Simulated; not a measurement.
# 1T-HfO2 on HfC(111): work function and capacitance

Aim: how a film of 1T-HfO2 changes the work function of HfC(111), and how thick it looks to a field.

Method: plane-wave DFT, LDA, built-in PAW.

Most raw output is cut from this account.

## Step 1: The starting structure

The cell holds 7 atoms: 4 Hf and 3 C. Its edges and angles: a = 3.240 Å, b = 3.240 Å, c = 26.118 Å, α = 90.0°, β = 90.0°, γ = 120.0°. Vacuum lies along c.

Coordinates:

```cif
data_structure
_symmetry_space_group_name_H-M 'P 1'
_symmetry_Int_Tables_number 1
_cell_length_a 3.2400
_cell_length_b 3.2400
_cell_length_c 26.1179
_cell_angle_alpha 90.000
_cell_angle_beta 90.000
_cell_angle_gamma 120.000
_cell_volume 237.44
loop_
_atom_site_label
_atom_site_type_symbol
_atom_site_fract_x
_atom_site_fract_y
_atom_site_fract_z
_atom_site_occupancy
Hf1 Hf 0.66667 0.33333 0.34459 1
C2 C 0.00000 0.00000 0.39639 1
Hf3 Hf 0.33333 0.66667 0.44820 1
C4 C 0.66667 0.33333 0.50000 1
Hf5 Hf 0.00000 0.00000 0.55180 1
C6 C 0.33333 0.66667 0.60361 1
Hf7 Hf 0.66667 0.33333 0.65541 1
```

## Step 2: The bare metal

The metal alone, strained to the film's lattice, gives the work function from which the change is counted. The dipole correction removes the false field that a one-sided slab makes across the periodic vacuum, so each face gets a flat vacuum level of its own.

Input file input.yaml:

```yaml
crystal:
  lattice:
    - [3.24, 0.0, 0.0]
    - [-1.62, 2.8059223083, 0.0]
    - [0.0, 0.0, 26.1179240803]
  atoms:
    - { symbol: Hf, position: [0.66666667, 0.33333333, 0.3445909396] }
    - { symbol: C, position: [0.0, 0.0, 0.3963939598] }
    - { symbol: Hf, position: [0.33333333, 0.66666667, 0.4481969799] }
    - { symbol: C, position: [0.66666667, 0.33333333, 0.5] }
    - { symbol: Hf, position: [0.0, 0.0, 0.5518030201] }
    - { symbol: C, position: [0.33333333, 0.66666667, 0.6036060402] }
    - { symbol: Hf, position: [0.66666667, 0.33333333, 0.6554090604] }
kpoints:
  mp_grid: { grid: [12, 12, 1] }
hamiltonian:
  xc: lda
scf:
  occupations: { method: fermi_dirac, width: 0.1 }
  convergence: { dr2_threshold: 1.0e-09 }
efield:
  axis: 3
  dipole_correction: true
  ramp_position: 0.97
  ramp_width: 0.06
relax:
  f_tol: 0.005
  max_steps: 90
  constraints: [{ sites: [0, 1, 2] }]
output:
  write_potential: true
  write_density: true
  volumetric_format: npy
```

On the command line:

```bash
> dft run input.yaml --threads 8 --pin off --max-ram 12288MiB --backend cpu --events-out ev --progress --plain --runs-dir out
```

It took 27 s on 8 threads of Arm Neoverse V2, shared host; peak memory 1.1 GiB.

Relaxation path:

| step | energy less that of the first step (eV) | largest force component (eV/Å) |
| --- | --- | --- |
| 1 | 0.0000 | 2.1887 |
| 2 | -0.2903 | 1.2015 |
| 3 | -0.3186 | 0.8818 |
| 4 | -0.3569 | 0.0750 |
| 5 | -0.3570 | 0.0767 |
| 6 | -0.3572 | 0.0021 |

Forces are held to the 6 operations that the run works with; a distortion that breaks them can't arise in this run.

The atoms that moved most (Å):

| atom | dx | dy | dz | length |
| --- | --- | --- | --- | --- |
| Hf7 | 0.000 | 0.000 | -0.300 | 0.300 |
| Hf5 | 0.000 | 0.000 | -0.150 | 0.150 |
| C6 | 0.000 | 0.000 | -0.054 | 0.054 |
| C4 | 0.000 | 0.000 | -0.051 | 0.051 |

Numbers from this step:

| Quantity | Value |
| --- | --- |
| energy at zero smearing | -62640.1502 eV |
| work function, upper face | 4.827 eV |
| work function, lower face | 4.695 eV |
| dipole along the normal | -0.006623 e·Å |
| step between the vacuum levels | 0.1318 eV |

Running mean over 2.706 and then 5.419 Å of the planar mean; the ramp of the sawtooth is left out. Table of electron's electrostatic potential energy less the Fermi level by z:

z (Å), electron's electrostatic potential energy less the Fermi level (eV) and a bar from the least value:
```
        4       4.58 #############################
        5       3.91 ############################
        6       2.19 ########################
        7      -0.19 ###################
        8      -2.69 ##############
        9      -5.13 #########
       10      -7.36 ####
       11      -8.67 #
       12      -9.05 #
       13      -9.18 
       14      -9.31 
       15      -8.91 #
       16      -7.39 ####
       17      -5.05 #########
       18      -2.48 ###############
       19       0.21 ####################
       20       2.64 #########################
       21       4.22 #############################
       22       4.74 ##############################
       23       4.81 ##############################
```

The relaxation took 6 steps and lowered the energy by 0.36 eV; the largest force on the free atoms ends at 0.0021 eV/Å.

The work function of the upper face is 4.83 eV.

## Step 3: Film on the metal, relaxed, 10 atoms, units 1

System of this step: 1 unit of 1T-HfO2 on HfC(111). The cell holds 10 atoms: 5 Hf, 3 C and 2 O. Cell: a = 3.240 Å, b = 3.240 Å, c = 31.737 Å, α = 90.0°, β = 90.0°, γ = 120.0°. Regions: metal, 7 atoms (4 Hf and 3 C); film, 3 atoms (2 O and 1 Hf). Vacuum lies along c.

The structure is relaxed first, because levels and dipoles at a surface follow the positions of the outer atoms.

input.yaml, the sections that differ from step 2:

```yaml
crystal:
  lattice:
    - [3.24, 0.0, 0.0]
    - [-1.62, 2.8059223083, 0.0]
    - [0.0, 0.0, 31.7365149561]
  atoms:
    - { symbol: Hf, position: [0.66666667, 0.33333333, 0.2835850128] }
    - { symbol: C, position: [0.0, 0.0, 0.3262168944] }
    - { symbol: Hf, position: [0.33333333, 0.66666667, 0.3688487759] }
    - { symbol: C, position: [0.66666667, 0.33333333, 0.4114806575] }
    - { symbol: Hf, position: [0.0, 0.0, 0.454112539] }
    - { symbol: C, position: [0.33333333, 0.66666667, 0.4967444206] }
    - { symbol: Hf, position: [0.66666667, 0.33333333, 0.5393763022] }
    - { symbol: O, position: [0.66666667, 0.33333333, 0.6370555843] }
    - { symbol: Hf, position: [0.0, 0.0, 0.6767352858] }
    - { symbol: O, position: [0.33333333, 0.66666667, 0.7164149872] }
# kpoints, hamiltonian, scf, efield, relax, output: as in step 2
```

Run time: 1.8 min. Hardware: 8 threads; peak memory 1.5 GiB.

Step by step:

| step | energy less that of the first step (eV) | largest force component (eV/Å) |
| --- | --- | --- |
| 1 | 0.0000 | 4.6044 |
| 2 | -1.1722 | 2.3254 |
| 3 | -1.6874 | 0.6669 |
| 4 | -1.7257 | 0.3009 |
| 5 | -1.7711 | 0.3263 |
| 6 | -1.8498 | 0.4217 |
| 7 | -2.0008 | 0.5181 |
| 8 | -2.2466 | 0.7738 |
| 9 | -2.5316 | 0.8359 |
| 10 | -2.7154 | 0.6728 |
| 11 | -2.8235 | 0.3098 |
| 12 | -2.8369 | 0.0874 |
| 13 | -2.8375 | 0.0168 |
| 14 | -2.8376 | 0.0012 |

The run keeps the 6 symmetry operations that it works with, so distortions that break them were not tested.

The atoms that moved most (Å):

| atom | dx | dy | dz | length |
| --- | --- | --- | --- | --- |
| O10 | 0.000 | 0.000 | -1.935 | 1.935 |
| Hf9 | 0.000 | 0.000 | -1.585 | 1.585 |
| O8 | 0.000 | 0.000 | -1.271 | 1.271 |
| Hf7 | 0.000 | 0.000 | -0.264 | 0.264 |
| Hf5 | 0.000 | 0.000 | -0.143 | 0.143 |
| C6 | 0.000 | 0.000 | -0.054 | 0.054 |
| C4 | 0.000 | 0.000 | -0.039 | 0.039 |

Numbers from this step:

```yaml
energy_at_zero_smearing: -79233.5005 eV
work_function_upper_face: 4.201 eV
work_function_lower_face: 4.673 eV
dipole_along_the_normal: 0.02371 e·Å
step_between_the_vacuum_levels: -0.4720 eV
```

Running mean over 2.706 and then 5.419 Å of the planar mean; the ramp of the sawtooth is left out. Electron's electrostatic potential energy less the Fermi level against z:

z (Å), electron's electrostatic potential energy less the Fermi level (eV) and a bar from the least value:
```
      3.5       4.62 ##############################
      4.0       4.55 ##############################
      4.5       4.35 #############################
      5.0       3.89 ############################
      5.5       3.14 ###########################
      6.0       2.18 #########################
      6.5       1.05 ######################
      7.0      -0.20 ####################
      7.5      -1.45 #################
      8.0      -2.69 ##############
      8.5      -3.92 ###########
      9.0      -5.13 #########
      9.5      -6.30 ######
     10.0      -7.34 ####
     10.5      -8.14 ##
     11.0      -8.64 #
     11.5      -8.91 #
     12.0      -9.02 
     12.5      -9.06 
     13.0      -9.12 
     13.5      -9.18 
     14.0      -9.22 
     14.5      -9.16 
     15.0      -9.00 
     15.5      -8.83 #
     16.0      -8.68 #
     16.5      -8.65 #
     17.0      -8.83 #
     17.5      -9.06 
     18.0      -9.08 
     18.5      -8.79 #
     19.0      -8.17 ##
     19.5      -7.28 ####
     20.0      -6.26 ######
     20.5      -5.22 #########
     21.0      -4.14 ###########
     21.5      -3.02 #############
     22.0      -1.78 ################
     22.5      -0.36 ###################
     23.0       1.08 ######################
     23.5       2.31 #########################
     24.0       3.23 ###########################
     24.5       3.82 ############################
     25.0       4.11 #############################
     25.5       4.19 #############################
     26.0       4.20 #############################
     26.5       4.20 #############################
     27.0       4.20 #############################
     27.5       4.20 #############################
     28.0       4.21 #############################
     28.5       4.22 #############################
```

The relaxation took 14 steps and lowered the energy by 2.8 eV; the largest force on the free atoms ends at 0.0012 eV/Å.

The work function is now 4.20 eV, -0.63 eV from the bare metal.

## Step 4: Atoms held, 10 atoms, units 1, field 0.1 V/Å

A sawtooth potential applies the field, turning back in the middle of the vacuum. With the dipole correction the typed value is the field outside the slab. The induced dipole is small, so the SCF threshold is tight.

Input file input.yaml:

```yaml
crystal:
  lattice:
    - [3.24, 0.0, 0.0]
    - [-1.62, 2.8059223083, 0.0]
    - [0.0, 0.0, 31.7365149561]
  atoms:
    - { symbol: Hf, position: [0.6666666667, 0.3333333333, 0.2835850128] }
    - { symbol: C, position: [0.0, 0.0, 0.3262168944] }
    - { symbol: Hf, position: [0.3333333333, 0.6666666667, 0.3688487759] }
    - { symbol: C, position: [0.6666666667, 0.3333333333, 0.4102600239] }
    - { symbol: Hf, position: [0.0, 0.0, 0.4496075116] }
    - { symbol: C, position: [0.3333333333, 0.6666666667, 0.4950424806] }
    - { symbol: Hf, position: [0.6666666667, 0.3333333333, 0.5310630687] }
    - { symbol: O, position: [0.6666666667, 0.3333333333, 0.5970045112] }
    - { symbol: Hf, position: [0.0, 0.0, 0.6268028425] }
    - { symbol: O, position: [0.3333333333, 0.6666666667, 0.6554320937] }
kpoints:
  mp_grid: { grid: [12, 12, 1] }
hamiltonian:
  xc: lda
scf:
  occupations: { method: fermi_dirac, width: 0.1 }
  convergence: { dr2_threshold: 1.0e-10 }
efield:
  axis: 3
  dipole_correction: true
  ramp_position: 0.97
  ramp_width: 0.06
  amplitude: 0.1
output:
  write_potential: true
  write_density: true
  volumetric_format: npy
```

It took 14 s on 8 threads; peak memory 1.5 GiB.

Numbers from this step:

| Quantity | Value |
| --- | --- |
| energy at zero smearing | -79233.5064 eV |
| dipole along the normal | 0.09682 e·Å |

The dipole is 0.0968 e·Å.

## Step 5: Atoms held, 10 atoms, units 1, field -0.1 V/Å

Changes to input.yaml since step 4:

```diff
@@ -28,3 +28,3 @@
   ramp_width: 0.06
-  amplitude: 0.1
+  amplitude: -0.1
 output:
```

Wall time 14 s (8 threads); peak memory 1.5 GiB.

Numbers from this step:

```yaml
energy_at_zero_smearing: -79233.5019 eV
dipole_along_the_normal: -0.04928 e·Å
```

The dipole is -0.0493 e·Å.

## Step 6: Response with the atoms held, 10 atoms, units 1

This step: plane-wave DFT, LDA, built-in PAW; a film on a metal in a field, atoms held.

The two fields give this film's response with the atoms held: the electronic part.

This step gave:

| Quantity | Value |
| --- | --- |
| equivalent conductor thickness p/(ε₀AE) | 14.54 Å |
| distance between the outer atoms | 11.80 Å |
| vacuum-equivalent thickness | -0.5043 Å |
| film thickness | 3.947 Å |

Local field over the applied field, running mean. From the potentials at -0.1 and 0.1 V/Å; running mean over 2.706 and then 5.419 Å. Local field over applied field against z:

| z (Å) | local field over applied field |
| --- | --- |
| 4.5 | 0.808 |
| 5.0 | 0.813 |
| 5.5 | 0.735 |
| 6.0 | 0.647 |
| 6.5 | 0.553 |
| 7.0 | 0.460 |
| 7.5 | 0.369 |
| 8.0 | 0.282 |
| 8.5 | 0.200 |
| 9.0 | 0.128 |
| 9.5 | 0.0713 |
| 10.0 | 0.0315 |
| 10.5 | 0.00800 |
| 11.0 | -0.00307 |
| 11.5 | -0.00520 |
| 12.0 | -0.00321 |
| 12.5 | -0.00126 |
| 13.0 | -5.8e-4 |
| 13.5 | -5.7e-4 |
| 14.0 | -9.3e-4 |
| 14.5 | -0.00130 |
| 15.0 | -0.00116 |
| 15.5 | 2.2e-4 |
| 16.0 | 0.00309 |
| 16.5 | 0.00772 |
| 17.0 | 0.0148 |
| 17.5 | 0.0268 |
| 18.0 | 0.0478 |
| 18.5 | 0.0811 |
| 19.0 | 0.130 |
| 19.5 | 0.194 |
| 20.0 | 0.271 |
| 20.5 | 0.356 |
| 21.0 | 0.444 |
| 21.5 | 0.533 |
| 22.0 | 0.620 |
| 22.5 | 0.704 |
| 23.0 | 0.783 |
| 23.5 | 0.853 |
| 24.0 | 0.909 |
| 24.5 | 0.951 |
| 25.0 | 0.970 |
| 25.5 | 0.955 |

Electrons, planar mean, per unit field. The induced electron density by z:

z (Å), induced electron density (e/Å³ per V/Å) and a bar from the least value:
```
      4.5    0.00010 ################
      5.0    0.00025 #################
      5.5    0.00056 ##################
      6.0    0.00114 #####################
      6.5    0.00204 ########################
      7.0    0.00299 #############################
      7.5    0.00331 ##############################
      8.0    0.00190 ########################
      8.5   -0.00093 ############
      9.0   -0.00052 #############
      9.5    0.00019 ################
     10.0   -0.00007 ###############
     10.5    0.00012 ################
     11.0    0.00001 ################
     11.5   -0.00016 ###############
     12.0    0.00003 ################
     12.5    0.00002 ################
     13.0   -0.00005 ###############
     13.5    0.00004 ################
     14.0   -0.00001 ################
     14.5   -0.00001 ################
     15.0    0.00003 ################
     15.5    0.00001 ################
     16.0   -0.00005 ###############
     16.5    0.00007 ################
     17.0    0.00029 #################
     17.5   -0.00017 ###############
     18.0   -0.00028 ##############
     18.5   -0.00047 ##############
     19.0   -0.00059 #############
     19.5    0.00055 ##################
     20.0   -0.00018 ###############
     20.5   -0.00135 ##########
     21.0   -0.00202 #######
     21.5   -0.00359 
     22.0   -0.00211 ######
     22.5   -0.00080 ############
     23.0   -0.00025 ###############
     23.5   -0.00007 ###############
     24.0   -0.00002 ################
     24.5    0.00000 ################
     25.0    0.00000 ################
     25.5    0.00000 ################
```

By hand: between -0.1 and 0.1 V/Å the dipole changes by 0.1461 e·Å, a slope of 0.7305 e·Å²/V. A perfect conductor of thickness t has p = ε₀AEt, so t = 180.95 × 0.7305 / 9.091 = 14.54 Å (e/ε₀ = 180.95 V·Å, A in Å²).

From the metal's top layer to the film's top atom it is 3.9 Å, gap included. Seen from far outside, the potential is that of a bare conductor whose surface lies 0.50 Å over the top atom: the vacuum-equivalent thickness, -0.50 Å.

## Step 7: Field on, atoms free, 10 atoms, units 1, field 0.1 V/Å

This step: plane-wave DFT, LDA, built-in PAW.

Now the atoms may follow the field. A weak field makes forces of meV/Å to tens of meV/Å, so the force tolerance is set well below the usual one.

Changes to input.yaml since step 5:

```diff
@@ -28,3 +28,7 @@
   ramp_width: 0.06
-  amplitude: -0.1
+  amplitude: 0.1
+relax:
+  f_tol: 0.001
+  max_steps: 60
+  constraints: [{ sites: [0, 1, 2] }]
 output:
```

Elapsed: 29 s, on 8 threads; peak memory 1.5 GiB.

No atom moved by 0.005 Å in the relaxation.

Numbers from this step:

| Quantity | Value |
| --- | --- |
| energy at zero smearing | -79233.5064 eV |
| dipole along the normal | 0.09824 e·Å |

The relaxation took 4 steps and lowered the energy by 6.9e-5 eV; the largest force on the free atoms ends at 3.0e-4 eV/Å.

The dipole is 0.0982 e·Å.

## Step 8: Relaxing in the field, 10 atoms, units 1, field -0.1 V/Å

The opposite sign, again from the field-free geometry; the difference of the two cancels what relaxes without a field.

Changes to input.yaml since step 7:

```diff
@@ -28,3 +28,3 @@
   ramp_width: 0.06
-  amplitude: 0.1
+  amplitude: -0.1
 relax:
```

Elapsed: 28 s, on 8 threads; peak memory 1.5 GiB; 3.6 min of CPU time.

No atom moved by 0.005 Å in the relaxation.

Numbers from this step:

```
energy at zero smearing : -79233.5020 eV
dipole along the normal : -0.05073 e·Å
```

The relaxation took 4 steps and lowered the energy by 7.5e-5 eV; the largest force on the free atoms ends at 4.7e-4 eV/Å.

The dipole is -0.0507 e·Å.

## Step 9: Response with the atoms relaxed, 10 atoms, units 1

This step: plane-wave DFT, LDA, built-in PAW; a film on a metal in a field, atoms relaxed.

The two relaxed runs give the static response.

Numbers from this step:

| Item | Value |
| --- | --- |
| equivalent conductor thickness p/(ε₀AE) | 14.83 Å |
| vacuum-equivalent thickness | -0.7819 Å |
| film thickness | 3.948 Å |

Local field over the applied field, running mean. From the potentials at -0.1 and 0.1 V/Å; running mean over 2.706 and then 5.419 Å. Local field over applied field against z:

z (Å), local field over applied field and a bar from the least value:
```
      4.5      0.810 #########################
      5.0      0.813 #########################
      5.5      0.735 #######################
      6.0      0.647 ####################
      6.5      0.553 #################
      7.0      0.460 ##############
      7.5      0.369 ############
      8.0      0.282 #########
      8.5      0.199 ######
      9.0      0.127 ####
      9.5      0.070 ##
     10.0      0.030 #
     10.5      0.007 
     11.0     -0.004 
     11.5     -0.006 
     12.0     -0.004 
     12.5     -0.003 
     13.0     -0.003 
     13.5     -0.003 
     14.0     -0.002 
     14.5     -0.001 
     15.0      0.004 
     15.5      0.014 #
     16.0      0.016 #
     16.5      0.005 
     17.0      0.000 
     17.5      0.005 
     18.0      0.009 
     18.5      0.030 #
     19.0      0.079 ###
     19.5      0.148 #####
     20.0      0.221 #######
     20.5      0.298 #########
     21.0      0.378 ############
     21.5      0.470 ###############
     22.0      0.573 ##################
     22.5      0.668 #####################
     23.0      0.756 ########################
     23.5      0.843 ##########################
     24.0      0.911 ############################
     24.5      0.950 ##############################
     25.0      0.964 ##############################
     25.5      0.953 ##############################
```

From the metal's top layer to the film's top atom it is 3.9 Å, gap included. Seen from far outside, the potential is that of a bare conductor whose surface lies 0.78 Å over the top atom: the vacuum-equivalent thickness, -0.78 Å.

[end of part 1 of 3]

[Logs are printed without paths, hosts, clocks, repeated set-up lines and the standing remarks that a program may print on its own settings, such as how far it seeks lower states.]

[Hosts, paths, dates, database ids (printed as entryN), source tags and the programs' standing remarks are cut or masked in the printed files.]

[Maps of the electrostatic potential energy from the program leave out the sawtooth potential of an applied field or a dipole correction, so their vacuum need not be flat; planar profiles and work functions include it.]
